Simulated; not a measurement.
## 1T-PdTe2 monolayer in a perpendicular field

Aim: how the 1T-PdTe2 monolayer screens a field along its normal, and what the field does to its bands. A positive field points along +c.

Main program and level: unnamed code; plane-wave DFT, PBE-D3(BJ), built-in PAW.

### Step 1. Set-up

The cell holds 3 atoms: 2 Te and 1 Pd. Cell: a = 4.030 Å, b = 4.030 Å, c = 36.041 Å, α = 90.0°, β = 90.0°, γ = 120.0°. Vacuum lies along c.

### Step 2. Relaxation

The starting cell is a guess, so the in-plane lattice and the atoms are relaxed first, with the slab cut off from its images along the normal.

Input file input.yaml:

```yaml
crystal:
  lattice:
    - [4.03, 0.0, 0.0]
    - [-2.015, 3.4900823773, 0.0]
    - [0.0, 0.0, 36.0409979678]
  atoms:
    - { symbol: Te, position: [0.6666666667, 0.3333333333, 0.4647485071] }
    - { symbol: Pd, position: [0.0, 0.0, 0.5] }
    - { symbol: Te, position: [0.3333333333, 0.6666666667, 0.5352514929] }
  periodic: [true, true, false]
kpoints:
  mp_grid: { grid: [12, 12, 1] }
hamiltonian:
  xc: pbe
  dispersion: d3bj
scf:
  occupations: { method: fermi_dirac, width: 0.05 }
  convergence: { dr2_threshold: 1.0e-09 }
relax:
  f_tol: 0.004
  max_steps: 90
  cell: {}
output:
  write_potential: true
  write_density: true
  volumetric_format: npy
```

Run with:

```console
$ dft run input.yaml --threads 2 --pin off --max-ram 3072MiB --backend cpu --events-out ev --progress --plain --runs-dir out
```

Numbers of over 12 decimals in the logs are rounded to 6 here.

The program printed:

```text
Warning: relax.cell: scf.convergence.dr2_threshold = 1e-9 eV is looser than the 1.90746711664e-10 eV advised for a relaxation that steers and ends on the stress (1e-10 eV for each atom of the cell: 3, times the square of relax.cell.stress_2d_tol = 0.05 N/m over 12.5 Å (the atoms' height at the walk's start and 5 Å past either face), 3.987e-2 GPa, over a crystal's default 0.05). What an SCF threshold leaves in a stress goes as its square root, and in the free energy as the threshold itself, and one threshold admits the most on a small cell: [figures from the program's tests cut] Set scf.convergence.dr2_threshold to 1.90746711664e-10 eV or tighter. [rest of the remark cut]
Engine: dft, aarch64-unknown-linux-gnu
Pseudopotentials: kind: paw
Pseudopotential: Te, paw, valence charge 16, recommended cutoff 420 eV (normal), Te.paw
Pseudopotential: Pd, paw, valence charge 18, recommended cutoff 420 eV (normal), Pd.paw
Functional definition: PBE
  parameter kappa = 0.804
  parameter beta = 0.066725
  exchange = pbe_x(kappa = kappa, mu = beta*pi^2/3)
  correlation = pbe_c(beta = beta)
Crystal: 3 atoms, lattice volume = 506.918 Å³
Basis set: ecut = 420 eV, 9961 PW (Γ), exchange–correlation on 54×54×486 points (8 copies of the dense FFT grid, shifted against one another)
Bands: 30, of which v1, the nominal top of the filled ones, is band 25 counted from 1 (24 counted from 0)
Symmetry: 12 space group operations
Space group: P-3m1 (ITA 164), of the structure as read, at distance tolerance 8.0e-5 Å
k-points: 19 of 144
Non-local potential: Te, projectors of the file, l = 0: 2, l = 1: 2, l = 2: 2, l = 3: 2
Non-local potential: Pd, projectors of the file, l = 0: 2, l = 1: 2, l = 2: 2, l = 3: 1
PAW form: soft (Blöchl's): semilocal exchange-correlation on the pseudo side does not see the compensation charge
PAW one-centre angular grid: Te, 590 points (default); XC on 64 Gauss nodes
PAW one-centre angular grid: Pd, 590 points (default); XC on 64 Gauss nodes
Initial density: superposition of atomic densities (neutral atoms: chi_scale 0, normalization atom), corrected by the library's trained network
Initial wavefunctions: pseudopotential atomic-orbital guess
Functional: x = pbe(κ = 0.804, μ = 0.219515), c = pbe(β = 0.066725)
SCF iter   1: F=—  HF=-20934.372995 eV  |F-HF|=—  |Δ(HF+E_count)|=         —  Δρ=1.49e-3  dr2=1.63e-2  ethr=1.77e-3  ⟨swp⟩=17.4  Hψ=4300  notcnv=0
preconditioner: auto → LDOS  [insulator: Δε(μ)=0.411 eV  Ē_g=8.320 eV  σ=0.050 eV  W_gap=0.97  n_scr=50 (ndim 8)  ℏωp=7.7 eV  f_vac=0.813  D(μ)=0.09/eV (n_scr^D=2)  ε∞_Penn≈1.9  β→1.0]
SCF iter   2: F=—  HF=-20934.373850 eV  |F-HF|=—  |Δ(HF+E_count)|=   8.56e-4  Δρ=2.45e-3  dr2=4.74e-2  ethr=3.26e-5  ⟨swp⟩=4.4  Hψ=1786  notcnv=0  defer=1
SCF iter   3: F=—  HF=-20934.366995 eV  |F-HF|=—  |Δ(HF+E_count)|=   6.86e-3  Δρ=3.29e-4  dr2=6.82e-4  ethr=3.26e-5  ⟨swp⟩=3.6  Hψ=1229  notcnv=0  defer=1
SCF iter   4: F=—  HF=-20934.366933 eV  |F-HF|=—  |Δ(HF+E_count)|=   6.16e-5  Δρ=4.31e-5  dr2=1.23e-5  ethr=1.36e-6  ⟨swp⟩=3.2  Hψ=1131  notcnv=0  defer=1
SCF iter   5: F=—  HF=-20934.366930 eV  |F-HF|=—  |Δ(HF+E_count)|=   3.22e-6  Δρ=2.58e-5  dr2=4.86e-6  ethr=2.47e-8  ⟨swp⟩=3.8  Hψ=1294  notcnv=0  defer=1
SCF iter   6: F=—  HF=-20934.367046 eV  |F-HF|=—  |Δ(HF+E_count)|=   1.16e-4  Δρ=7.65e-6  dr2=3.11e-7  ethr=9.73e-9  ⟨swp⟩=3.5  Hψ=1243  notcnv=0  defer=1
SCF iter   7: F=—  HF=-20934.367046 eV  |F-HF|=—  |Δ(HF+E_count)|=   6.59e-8  Δρ=1.35e-6  dr2=1.03e-8  ethr=6.21e-10  ⟨swp⟩=2.3  Hψ=1017  notcnv=0  defer=1
SCF iter   8: F=—  HF=-20934.367046 eV  |F-HF|=—  |Δ(HF+E_count)|=   2.43e-8  Δρ=4.54e-7  dr2=1.48e-9  ethr=2.00e-12  ⟨swp⟩=13.1  Hψ=4552  notcnv=0
SCF iter   9: F=-20934.367046 eV  HF=-20934.367046 eV  |F-HF|=1.82e-10  |Δ(HF+E_count)|=   1.77e-9  Δρ=5.07e-8  dr2=1.49e-11  ethr=2.00e-12  ⟨swp⟩=10.5  Hψ=3732  notcnv=0
SCF 1 converged in 9 iterations: F = -20934.367046 eV  dr2 = 1.49e-11
  greatest PAW one-centre occupation: 0.999 electrons in one spin orbital (limit 2), on the Pd atom at site 1 (counted from 0), in its partial waves of l = 0
relax step   1: F+E_penalty+E_count = -20934.36704590 eV  Δ(F+E_penalty+E_count) = +0.000e0 eV  max|allowed force component| = 9.403e-1 eV/Å  Δτ_max = 0.0000 Å  P = +1.467 N/m  Ω = 506.918 Å³  fix = [c, alpha, beta]  reactions: c +0.000 N/m  (9 SCF iters, accepted)
Crystal: 3 atoms, lattice volume = 506.182 Å³
Basis set: ecut = 420 eV, 9925 PW (Γ), exchange–correlation on 54×54×486 points (8 copies of the dense FFT grid, shifted against one another)
Initial density: handed on by an earlier stage of this run
Initial wavefunctions: those handed on with the density
iter 1 solved again at ethr=6.04e-5 eV; its pass at ethr=3.10e-3 eV (dr2=3.02e-2 eV) is discarded
SCF iter   1: F=—  HF=-20934.390253 eV  |F-HF|=—  |Δ(HF+E_count)|=         —  Δρ=3.61e-3  dr2=3.27e-2  ethr=6.04e-5  ⟨swp⟩=3.1  Hψ=4124  notcnv=0
preconditioner: auto → LDOS  [metal: Δε(μ)=0.101 eV  Ē_g=7.881 eV  σ=0.050 eV  W_gap=0.43  n_scr=50 (ndim 8)  ℏωp=7.7 eV  f_vac=0.801  D(μ)=0.66/eV (n_scr^D=4)  β→1.0]
SCF iter   2: F=—  HF=-20934.396176 eV  |F-HF|=—  |Δ(HF+E_count)|=   5.92e-3  Δρ=1.62e-3  dr2=3.71e-2  ethr=6.04e-5  ⟨swp⟩=4.3  Hψ=1432  notcnv=0  defer=1
SCF iter   3: F=—  HF=-20934.389985 eV  |F-HF|=—  |Δ(HF+E_count)|=   6.19e-3  Δρ=9.34e-4  dr2=1.12e-2  ethr=6.04e-5  ⟨swp⟩=3.4  Hψ=1281  notcnv=0
SCF iter   4: F=—  HF=-20934.388559 eV  |F-HF|=—  |Δ(HF+E_count)|=   1.43e-3  Δρ=2.37e-4  dr2=7.83e-4  ethr=2.24e-5  ⟨swp⟩=2.6  Hψ=940  notcnv=0  defer=1
SCF iter   5: F=—  HF=-20934.388380 eV  |F-HF|=—  |Δ(HF+E_count)|=   1.80e-4  Δρ=6.57e-5  dr2=3.87e-5  ethr=1.57e-6  ⟨swp⟩=3.5  Hψ=1198  notcnv=0  defer=1
SCF iter   6: F=—  HF=-20934.388415 eV  |F-HF|=—  |Δ(HF+E_count)|=   3.49e-5  Δρ=1.29e-5  dr2=1.26e-6  ethr=7.74e-8  ⟨swp⟩=2.5  Hψ=853  notcnv=0  defer=1
SCF iter   7: F=—  HF=-20934.388535 eV  |F-HF|=—  |Δ(HF+E_count)|=   1.20e-4  Δρ=3.91e-6  dr2=7.23e-8  ethr=2.52e-9  ⟨swp⟩=3.6  Hψ=1216  notcnv=0  defer=1
SCF iter   8: F=—  HF=-20934.388535 eV  |F-HF|=—  |Δ(HF+E_count)|=   6.57e-8  Δρ=7.87e-7  dr2=2.08e-9  ethr=1.45e-10  ⟨swp⟩=3.5  Hψ=1212  notcnv=0  defer=1
SCF iter   9: F=-20934.388535 eV  HF=-20934.388535 eV  |F-HF|=2.92e-9  |Δ(HF+E_count)|=   9.14e-9  Δρ=1.75e-7  dr2=1.46e-10  ethr=2.00e-12  ⟨swp⟩=11.6  Hψ=3955  notcnv=0
SCF 2 converged in 9 iterations: F = -20934.388535 eV  dr2 = 1.46e-10
relax step   2: F+E_penalty+E_count = -20934.38853479 eV  Δ(F+E_penalty+E_count) = -2.149e-2 eV  max|allowed force component| = 7.123e-1 eV/Å  Δτ_max = 0.1949 Å  P = -2.810 N/m  Ω = 506.182 Å³  energy of the carried Pulay correction = +2.672e-5 eV  fix = [c, alpha, beta]  reactions: c -0.000 N/m  (9 SCF iters, accepted)
Crystal: 3 atoms, lattice volume = 498.161 Å³
Basis set: ecut = 420 eV, 9841 PW (Γ), exchange–correlation on 54×54×486 points (8 copies of the dense FFT grid, shifted against one another)
iter 1 solved again at ethr=3.19e-5 eV; its pass at ethr=3.10e-3 eV (dr2=1.59e-2 eV) is discarded
SCF iter   1: F=—  HF=-20934.469603 eV  |F-HF|=—  |Δ(HF+E_count)|=         —  Δρ=1.55e-3  dr2=1.37e-2  ethr=3.19e-5  ⟨swp⟩=2.4  Hψ=3910  notcnv=0
preconditioner: auto → LDOS  [insulator: Δε(μ)=0.225 eV  Ē_g=8.083 eV  σ=0.050 eV  W_gap=0.78  n_scr=50 (ndim 8)  ℏωp=7.8 eV  f_vac=0.806  D(μ)=0.26/eV (n_scr^D=2)  ε∞_Penn≈1.9  β→1.0]
SCF iter   2: F=—  HF=-20934.483574 eV  |F-HF|=—  |Δ(HF+E_count)|=   1.40e-2  Δρ=3.40e-3  dr2=1.06e-1  ethr=2.75e-5  ⟨swp⟩=3.4  Hψ=1379  notcnv=0  recentre
SCF iter   3: F=—  HF=-20934.468238 eV  |F-HF|=—  |Δ(HF+E_count)|=   1.53e-2  Δρ=7.88e-4  dr2=3.32e-3  ethr=2.75e-5  ⟨swp⟩=3.4  Hψ=1489  notcnv=0  defer=1
SCF iter   4: F=—  HF=-20934.467948 eV  |F-HF|=—  |Δ(HF+E_count)|=   2.90e-4  Δρ=1.14e-4  dr2=6.68e-5  ethr=6.63e-6  ⟨swp⟩=2.3  Hψ=843  notcnv=0  defer=1
SCF iter   5: F=—  HF=-20934.467914 eV  |F-HF|=—  |Δ(HF+E_count)|=   3.39e-5  Δρ=2.85e-5  dr2=4.67e-6  ethr=1.34e-7  ⟨swp⟩=4.3  Hψ=1443  notcnv=0  defer=1
SCF iter   6: F=—  HF=-20934.468032 eV  |F-HF|=—  |Δ(HF+E_count)|=   1.18e-4  Δρ=1.01e-5  dr2=4.97e-7  ethr=9.34e-9  ⟨swp⟩=3.5  Hψ=1152  notcnv=0  defer=1
SCF iter   7: F=—  HF=-20934.468032 eV  |F-HF|=—  |Δ(HF+E_count)|=   4.21e-7  Δρ=1.25e-6  dr2=3.79e-9  ethr=9.94e-10  ⟨swp⟩=2.7  Hψ=1146  notcnv=0  defer=1
SCF iter   8: F=-20934.468032 eV  HF=-20934.468032 eV  |F-HF|=2.30e-9  |Δ(HF+E_count)|=   3.50e-8  Δρ=2.70e-7  dr2=2.16e-10  ethr=2.00e-12  ⟨swp⟩=12.7  Hψ=4546  notcnv=0
SCF 3 converged in 8 iterations: F = -20934.468032 eV  dr2 = 2.16e-10
relax step   3: F+E_penalty+E_count = -20934.46803238 eV  Δ(F+E_penalty+E_count) = -7.950e-2 eV  max|allowed force component| = 9.466e-2 eV/Å  Δτ_max = 0.0649 Å  P = -0.738 N/m  Ω = 498.161 Å³  energy of the carried Pulay correction = +3.205e-4 eV  fix = [c, alpha, beta]  reactions: c -0.000 N/m  (8 SCF iters, accepted)
[...]
relax step   4: F+E_penalty+E_count = -20934.47207874 eV  Δ(F+E_penalty+E_count) = -4.046e-3 eV  max|allowed force component| = 3.481e-2 eV/Å  Δτ_max = 0.0033 Å  P = -0.088 N/m  Ω = 493.085 Å³  energy of the carried Pulay correction = +5.088e-4 eV  fix = [c, alpha, beta]  reactions: c -0.000 N/m  (7 SCF iters, accepted)
[...]
relax step   5: F+E_penalty+E_count = -20934.47273657 eV  Δ(F+E_penalty+E_count) = -6.578e-4 eV  max|allowed force component| = 1.692e-2 eV/Å  Δτ_max = 0.0075 Å  P = -0.013 N/m  Ω = 490.893 Å³  energy of the carried Pulay correction = +5.908e-4 eV  fix = [c, alpha, beta]  reactions: c -0.000 N/m  (6 SCF iters, accepted)
[...]
relax step   6: F+E_penalty+E_count = -20934.47286388 eV  Δ(F+E_penalty+E_count) = -1.273e-4 eV  max|allowed force component| = 6.713e-4 eV/Å  Δτ_max = 0.0043 Å  P = -0.008 N/m  Ω = 489.957 Å³  energy of the carried Pulay correction = +6.258e-4 eV  fix = [c, alpha, beta]  reactions: c -0.000 N/m  (6 SCF iters, accepted)
Initial wavefunctions: pseudopotential atomic-orbital guess (no wavefunctions were taken with the density)
iter 1 solved again at ethr=2.38e-6 eV; its pass at ethr=3.10e-3 eV (dr2=1.19e-3 eV) is discarded
SCF iter   1: F=—  HF=-20934.472109 eV  |F-HF|=—  |Δ(HF+E_count)|=         —  Δρ=2.19e-5  dr2=3.72e-7  ethr=2.38e-6  ⟨swp⟩=5.2  Hψ=6048  notcnv=0
eigensolver tolerance schedule: the retry pair's looser diagonalisation over-reported the residual by 3204.25 of it (diagonalisation noise at an unbounded share of the residual, at the tolerance the schedule requests for it); recorded, not acted on — ethr = c·dr2/N_el stays at c = 1.0e-1
preconditioner: auto → LDOS  [insulator: Δε(μ)=0.130 eV  Ē_g=8.165 eV  σ=0.050 eV  W_gap=0.53  n_scr=50 (ndim 8)  ℏωp=7.9 eV  f_vac=0.805  D(μ)=0.50/eV (n_scr^D=4)  ε∞_Penn≈1.9  β→1.0]
SCF iter   2: F=—  HF=-20934.472213 eV  |F-HF|=—  |Δ(HF+E_count)|=   1.03e-4  Δρ=5.71e-6  dr2=1.64e-7  ethr=7.43e-10  ⟨swp⟩=4.8  Hψ=1790  notcnv=0
SCF iter   3: F=—  HF=-20934.472213 eV  |F-HF|=—  |Δ(HF+E_count)|=   1.47e-8  Δρ=6.87e-6  dr2=3.92e-7  ethr=3.28e-10  ⟨swp⟩=3.0  Hψ=1167  notcnv=0
SCF iter   4: F=—  HF=-20934.472213 eV  |F-HF|=—  |Δ(HF+E_count)|=   1.81e-8  Δρ=1.41e-6  dr2=1.63e-8  ethr=3.28e-10  ⟨swp⟩=2.5  Hψ=810  notcnv=0
SCF iter   5: F=—  HF=-20934.472213 eV  |F-HF|=—  |Δ(HF+E_count)|=   2.41e-9  Δρ=5.49e-7  dr2=2.02e-9  ethr=3.25e-11  ⟨swp⟩=3.1  Hψ=1208  notcnv=0
SCF iter   6: F=-20934.472213 eV  HF=-20934.472213 eV  |F-HF|=2.07e-10  |Δ(HF+E_count)|=  6.48e-10  Δρ=6.03e-8  dr2=4.24e-11  ethr=2.00e-12  ⟨swp⟩=17.5  Hψ=4545  notcnv=0
SCF 7 converged in 6 iterations: F = -20934.472213 eV  dr2 = 4.24e-11
relax step   7: F+E_penalty+E_count = -20934.47221279 eV  Δ(F+E_penalty+E_count) = +6.511e-4 eV  max|allowed force component| = 7.107e-4 eV/Å  Δτ_max = 0.0000 Å  P = -0.006 N/m  Ω = 489.957 Å³  fix = [c, alpha, beta]  reactions: c -0.000 N/m  stress off target by 6.32e-3 N/m on what of the cell is left free  SCF on the basis re-selected at this cell (its energy is not comparable with the rows above)  (6 SCF iters)
basis re-selected at this cell: Δ(F+E_penalty+E_count) = +6.511e-4 eV, ΔP = +0.002 N/m vs the last step (what re-selecting the basis moved, of the pressure what is left beyond the Pulay correction that the steps carried, after the strain that the cell walked since its last selection, with what the two solves' SCF thresholds leave and, on support functions, any second-order correction that the steps lacked; it is no m [...]
SCF converged after 6 iterations
Free energy (F): -20934.472213 eV
Harris-Foulkes:  -20934.472213 eV  (|F-HF|=2.07e-10)
Internal energy: -20934.467437 eV  (E = F + TS)
E sigma→0 (E₀):  -20934.469825 eV
Entropy (-TS):   -0.004776 eV (-1.592 meV/atom)
Fermi energy:    -4.452579 eV
--- Per-component energies (eV) ---
  E_band       = -1551.096642
  E_kinetic    = 874.251003
  E_local      = -131159.106129  (includes V_loc(G=0)·N_el)
  E_nonlocal   = -404.577239
  E_hartree    = 65323.591484
  E_xc         = -417.154044
  E_vxc        = -419.739199  (∫ρ·V_xc dr)
  E_paw        = -13074.702316  (= ΣΔE_a)
  E_vpaw       = -1089.108630  (= ΣTr[D̂ρ^β])
  E_aug_tail   = -0.000181  (compensation charges beyond the density's cutoff)
  E_ewald      = 57924.224307
  E_disp       = -0.994322  (pairwise vdW)
  E_smearing   = -0.004776  (= −TS)
  E_closure    = -0.000000  (closes the sum)
  Σ components = -20934.472213   (vs F -20934.472213, Δ=0.00e0)
--- Forces (eV/Å), atoms counted from 1 ---
  atom   1  Te     0.00000000     0.00000000    -0.00071073
  atom   2  Pd    -0.00000000     0.00000000     0.00000000
  atom   3  Te     0.00000000    -0.00000000     0.00071073
  max |Σ_I F_I| component: 1.08e-19 eV/Å
--- 2D stress c σ (N/m, compression-positive) ---
       -0.006321      -0.000000       0.000000
       -0.000000      -0.006321      -0.000000
        0.000000      -0.000000      -0.000000
  P = ½ c Tr σ = -0.0063 N/m
--- Band table (eV; the first three rows and the last of 19) ---
  k-point 0: bands = [... 21 lower, -6.6758, -5.3875, -4.4856, -4.4856, -2.8067, -2.8067, -0.7432, -0.5182, ... 1 higher]
  k-point 1: bands = [... 21 lower, -6.7406, -5.2825, -4.8355, -4.5855, -3.2661, -2.8827, -0.5987, -0.3782, ... 1 higher]
  k-point 2: bands = [... 21 lower, -6.9552, -5.5638, -5.0051, -4.8933, -4.0826, -3.0084, -0.2929, -0.1335, ... 1 higher]
  k-point 18: bands = [... 21 lower, -7.8814, -7.1554, -6.6109, -6.6109, -4.0417, -4.0417, 0.3326, 1.8201, ... 1 higher]
  the weakly bound empty levels are not read free of the cell's end (no_gap_told)
--- Relaxed structure (6 steps of the walk, 6 accepted, 1 SCFs on fresh bases) ---
  F+E_penalty+E_count = -20934.47221279 eV   max|allowed force component| = 7.107e-4 eV/Å   (the final SCF, on the basis selected at the relaxed cell)
  cell:  # Å, volume = 489.9573 Å³
    - [3.962009, 0.0, 0]
    - [-1.981004, 3.431200, 0]
    - [0, 0, 36.0409979678]
  atoms:
    - { symbol: Te, position: [0.666667, 0.333333, 0.460904] }
    - { symbol: Pd, position: [0, 0, 0.5] }
    - { symbol: Te, position: [0.333333, 0.666667, 0.539096] }
```

Run time: 55 s. Hardware: 2 threads of Arm Neoverse V2, shared host; peak memory 0.79 GiB.

The steps of the relaxation:

```csv
step,energy less that of the first step (eV),largest force component (eV/Å),volume (Å³)
1,0.0000,0.9403,506.92
2,-0.0215,0.7123,506.18
3,-0.1010,0.0947,498.16
4,-0.1050,0.0348,493.08
5,-0.1057,0.0169,490.89
6,-0.1058,0.0007,489.96
7*,-0.1052,0.0007,489.96
```

Relaxation steps marked * repeat the geometry before them on a plane-wave basis chosen anew for their cell, so energy and pressure can jump there.

The run keeps the 12 symmetry operations that it works with, so distortions that break them were not tested.

```csv
cell as run,before,after,change
a (Å),4.030,3.962,-1.7 %
b (Å),4.030,3.962,-1.7 %
```

The atoms that moved most (Å, along periodic axes as changes of fractional coordinates times the final cell, across vacuum about the mean position):

```csv
atom,dx,dy,dz,length
Te1,0.000,0.000,-0.139,0.139
Te3,0.000,0.000,0.139,0.139
```

Final coordinates:

```xyz
3
Lattice="3.9620 0.0000 0.0000 -1.9810 3.4312 0.0000 0.0000 0.0000 36.0410" Properties=species:S:1:pos:R:3
Te    1.9810    1.1437   16.6114
Pd    0.0000    0.0000   18.0205
Te    0.0000    2.2875   19.4296
```

This step gave:

- energy at zero smearing: -20934.4698 eV

The lattice constant a goes from 4.030 to 3.962 Å.

[end of part 1 of 2]

[Logs are printed without paths, hosts, clocks, repeated set-up lines and the standing remarks that a program may print on its own settings, such as how far it seeks lower states.]

[Hosts, paths, dates, database ids (printed as entryN), source tags and the programs' standing remarks are cut or masked in the printed files.]

[Maps of the electrostatic potential energy from the program leave out the sawtooth potential of an applied field or a dipole correction, so their vacuum need not be flat; planar profiles and work functions include it.]
